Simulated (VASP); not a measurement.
# Cubic boron nitride under biaxial (001) strain: shear deformation potential, valley splitting and electron shares

Cubic boron nitride has an indirect gap, with its lowest conduction valleys at the X points on the three cube axes. In-plane stress in a (001) layer lifts their equivalence. The valley on the z axis, normal to the layer, moves away from the two on x and y, and electrons gather in the lower set. Because a valley's mass differs along and across its axis, a device engineer needs to know how far the valleys part and how the electrons then divide.

The task is to obtain the shear deformation potential Ξ_u from a computed strain series, to predict the splitting at −2.0 % in-plane strain, a case kept out of the fit, and to find the electron shares under a process stress of −0.9 GPa.

| quantity | symbol | value | unit | origin |
| --- | --- | --- | --- | --- |
| strain along the normal [001] of the case to be predicted | ε_⊥^* | 0.9300 | % | computed [1] |
| imposed in-plane strain of the case to be predicted | ε_∥^* | −2 | % | imposed in the run |
| mean in-plane stress, tension positive | σ^* | −19.9 | GPa | computed [1] |
| temperature | T | 300 | K | chosen condition |
| process stress of the same kind, tension positive | σ_c | −0.9 | GPa | chosen condition |

[1] Computed: VASP 6.6.1, plane waves and PAW, LDA, atoms relaxed at each strain.

Constants: k_B = 8.6173×10⁻⁵ eV/K.

In the series, ε∥ is the imposed in-plane strain and ε⊥ the strain along the free normal. The splitting S is the energy of the z valley less that of the x valley.

Biaxial (001) series: valley energies above the valence top at Γ; δ = ε⊥ − ε∥; S = E(z) − E(x) (computed: VASP 6.6.1, plane waves and PAW, r2SCAN, no spin-orbit coupling, on cells and atoms relaxed with LDA; strains from the relaxation):

| ε∥ (%) | ε⊥ (%) | E(z) (eV) | E(x) (eV) | δ (%) | S (eV) | δ² | δ·S |
| --- | --- | --- | --- | --- | --- | --- | --- |
| −1.5 | 0.700 | 5.2359 | 4.8183 | 2.200 | 0.4176 | 4.840 | 0.9187 |
| −1.0 | 0.469 | 5.1571 | 4.8815 | 1.469 | 0.2756 | 2.158 | 0.4049 |
| −0.5 | 0.237 | 5.0807 | 4.9440 | 0.737 | 0.1367 | 0.543 | 0.1007 |
| 0.5 | −0.230 | 4.8600 | 4.9922 | −0.730 | −0.1322 | 0.533 | 0.0965 |
| 1.0 | −0.467 | 4.7178 | 4.9806 | −1.467 | −0.2628 | 2.152 | 0.3855 |
| 1.5 | −0.704 | 4.5804 | 4.9706 | −2.204 | −0.3902 | 4.858 | 0.8600 |
| sum |  |  |  |  |  | 15.084 | 2.7663 |

## A student's solution, with one mistake in it

> The splitting is proportional to strain, so I fit a line through the origin to S against δ:
>
> k = ΣδS / Σδ² = 2.7663 / 15.084 = 0.1834 eV per %
>
> Ξ_u = 100 × 0.1834 = 18.34 eV
>
> The new case has an in-plane strain of −2.000 %. Compression in the plane raises the z valley, hence the minus sign:
>
> S∗ = −Ξ_u ε∥∗ = −18.34 × (−2.000)/100 = 0.3668 eV

*The rest is a tutor's commentary.*

## Equal strain in all directions cannot split the valleys

The fit is sound; the last line is not. Apply its formula to a pure dilation, with the same strain along x, y and z. It predicts a splitting, yet the crystal is still cubic and its three valleys are still equivalent.

The table gives a second warning. At −1.5 % the splitting is already 0.4176 eV, so a smaller value at −2.0 % breaks the trend.

## What a valley feels: strain along its axis and across it

For strains along the cube axes, the z valley responds to first order with one coefficient to ε_zz and with another, common one to ε_xx and ε_yy. Calling the common coefficient Ξ_d and the excess of the first over it Ξ_u gives the law of Herring and Vogt for a valley with axis â:

ΔE = Ξ_d Tr ε + Ξ_u â·ε·â

Here â·ε·â is ε⊥ for the z valley and ε∥ for the x and y valleys. The trace term is common to all three and drops out of the difference:

S = Ξ_u (ε⊥ − ε∥) = Ξ_u δ

The valence top, from which the energies are counted, drops out too. This matters because strain splits the threefold valence top, and its highest branch changes as the strain changes sign. That explains why E(x) rises towards zero strain from the compressed side but falls again under tension, while S runs smoothly through.

The student fitted against δ but predicted with ε∥ alone. The free normal expands when the plane is compressed, and this adds to the splitting:

δ∗ = 0.9300 − (−2.000) = 2.930 %

S∗ = 18.34 × 2.930/100 = 0.5374 eV

The forgotten expansion supplies nearly a third of this.

## The deformation potential drifts with strain

A term in δ² would make the ratio S/δ change linearly with δ. The fit nearly cancels such a term, because its rows come in pairs of opposite sign. Single rows reveal it. At ε∥ = −1.0 % and +1.0 % they give

Ξ_u(c) = 100 × 0.2756/1.469 = 18.76 eV

Ξ_u(t) = 100 × (−0.2628)/(−1.467) = 17.91 eV

The outermost rows continue the trend: S/δ is larger still at −1.5 % and smaller still at +1.5 %. Carrying the line through the two single-row values on to δ∗ gives

Ξ_u(δ∗) = 17.91 + (18.76 − 17.91) × (2.930 + 1.467)/(1.469 + 1.467)

= 17.91 + 0.8500 × 4.397/2.936 = 19.18 eV

S∗(2) = 19.18 × 2.930/100 = 0.5620 eV

## From process stress to electron shares

The link between stress and strain comes from the two rows at ±1 %.

Rows of the tested kind either side of rest (computed: VASP 6.6.1, plane waves and PAW, LDA, atoms relaxed at each strain):

| imposed strain (%) | δ (%) | σ (GPa, tension +) |
| --- | --- | --- |
| −1.0 | 1.469 | −9.606 |
| 1.0 | −1.467 | 8.937 |

With δ in per cent and the splitting in meV, the conversion factor is 1000/100 = 10:

dS/dσ = 10 × 18.34 × (−1.467 − 1.469)/(8.937 + 9.606)

= 10 × 18.34 × (−2.936)/18.54 = −29.0 meV/GPa

For the chosen stress, taking the response as linear,

S_c = (−29.0) × (−0.9000)/1000 = 0.0261 eV

The thermal energy at 300 K is

k_BT = 8.6173×10⁻⁵ × 300 = 0.02585 eV

The splitting is thus about one thermal energy. With Boltzmann statistics and equal density-of-states masses, the z valley carries the weight

B = exp(−0.0261/0.02585) = 0.3643

against 1 for each of the two lower valleys. Its share of the electrons is

f = B/(B + 2) = 0.3643/2.3643 = 0.154

Without strain it would be a third. The x and y valleys together now hold about 85 %. The effective density of states, counted from the lower set, falls to

N_c′/N_c = (B + 2)/3 = 2.3643/3 = 0.788

of its unstrained value.

If functional and elastic response together leave a doubt of roughly 10 % in dS/dσ, f moves by about 0.01, a little less than a tenth of its value. In a degenerate channel the Boltzmann factor no longer applies, and the Fermi level sets the scale for repopulation.

## The case kept out of the fit

| quantity | estimate | reference | unit | estimate less reference |
| --- | --- | --- | --- | --- |
| valley splitting E(z) − E(x), biaxial strain in the (001) plane, imposed strain −2.0 % | 0.5374 | 0.5625 (a) | eV | −0.025 (−4.5 %) |
| the same, with the drift of Ξ_u | 0.5620 | 0.5625 (a) | eV | −5.0×10⁻⁴ (−0.1 %) |

(a) Full calculation of the withheld case: VASP 6.6.1, plane waves and PAW, r2SCAN, no spin-orbit coupling, on cells and atoms relaxed with LDA.

The linear law falls short by 4.5 %. The cause is shown by the rows themselves: the case lies beyond the fitted range, on the side where S/δ grows. Including the drift reduces the miss to 0.1 %.

The reference is a calculation of the same kind as the series, and the prediction uses the relaxed normal strain of that very case. The comparison therefore tests the valley law, not the elastic response or the accuracy of 18.34 eV for a real crystal. That value rests on r2SCAN bands computed on LDA cells.

## Rule of thumb

In cubic boron nitride under biaxial (001) stress with a free normal, **each GPa of in-plane compression raises the z valley by about 30 meV above the other two**. About 1 GPa therefore parts them by one thermal energy at room temperature and cuts the z valley's share to a little under half its unstrained value.

The energy rule reaches further than its linear derivation suggests. At −19.9 GPa the estimate with drift, 0.5620 eV, still amounts to about 28 meV per GPa, because the crystal stiffens under compression while Ξ_u grows, and the two effects partly cancel. The statement about shares holds only for non-degenerate electrons. For another direction of stress, or a clamped normal, the strains along and across each valley axis must be worked out afresh.

Wall times in the study that this comes from, which may hold more runs than are used here (VASP, BN, 2 atoms, cutoff 600 eV), on shared hosts:

| run | level | k-mesh | hardware | runs | wall time |
| --- | --- | --- | --- | --- | --- |
| cell relaxation | LDA | 14×14×14 | 8 MPI ranks of Intel Xeon Platinum 8259CL at 2.50GHz (Skylake/Cascade Lake) | 2 | 3.2 to 5.2 s each |
| relaxation of atoms | LDA | 14×14×14 | 2 MPI ranks of Intel Xeon Platinum 8259CL at 2.50GHz (Skylake/Cascade Lake) | 22 | 5.2 to 16 s each |
| SCF and bands | r2SCAN | 11×11×11 | 2 MPI ranks of Intel Xeon Platinum 8259CL at 2.50GHz (Skylake/Cascade Lake) | 9 | 26 to 31 s each |
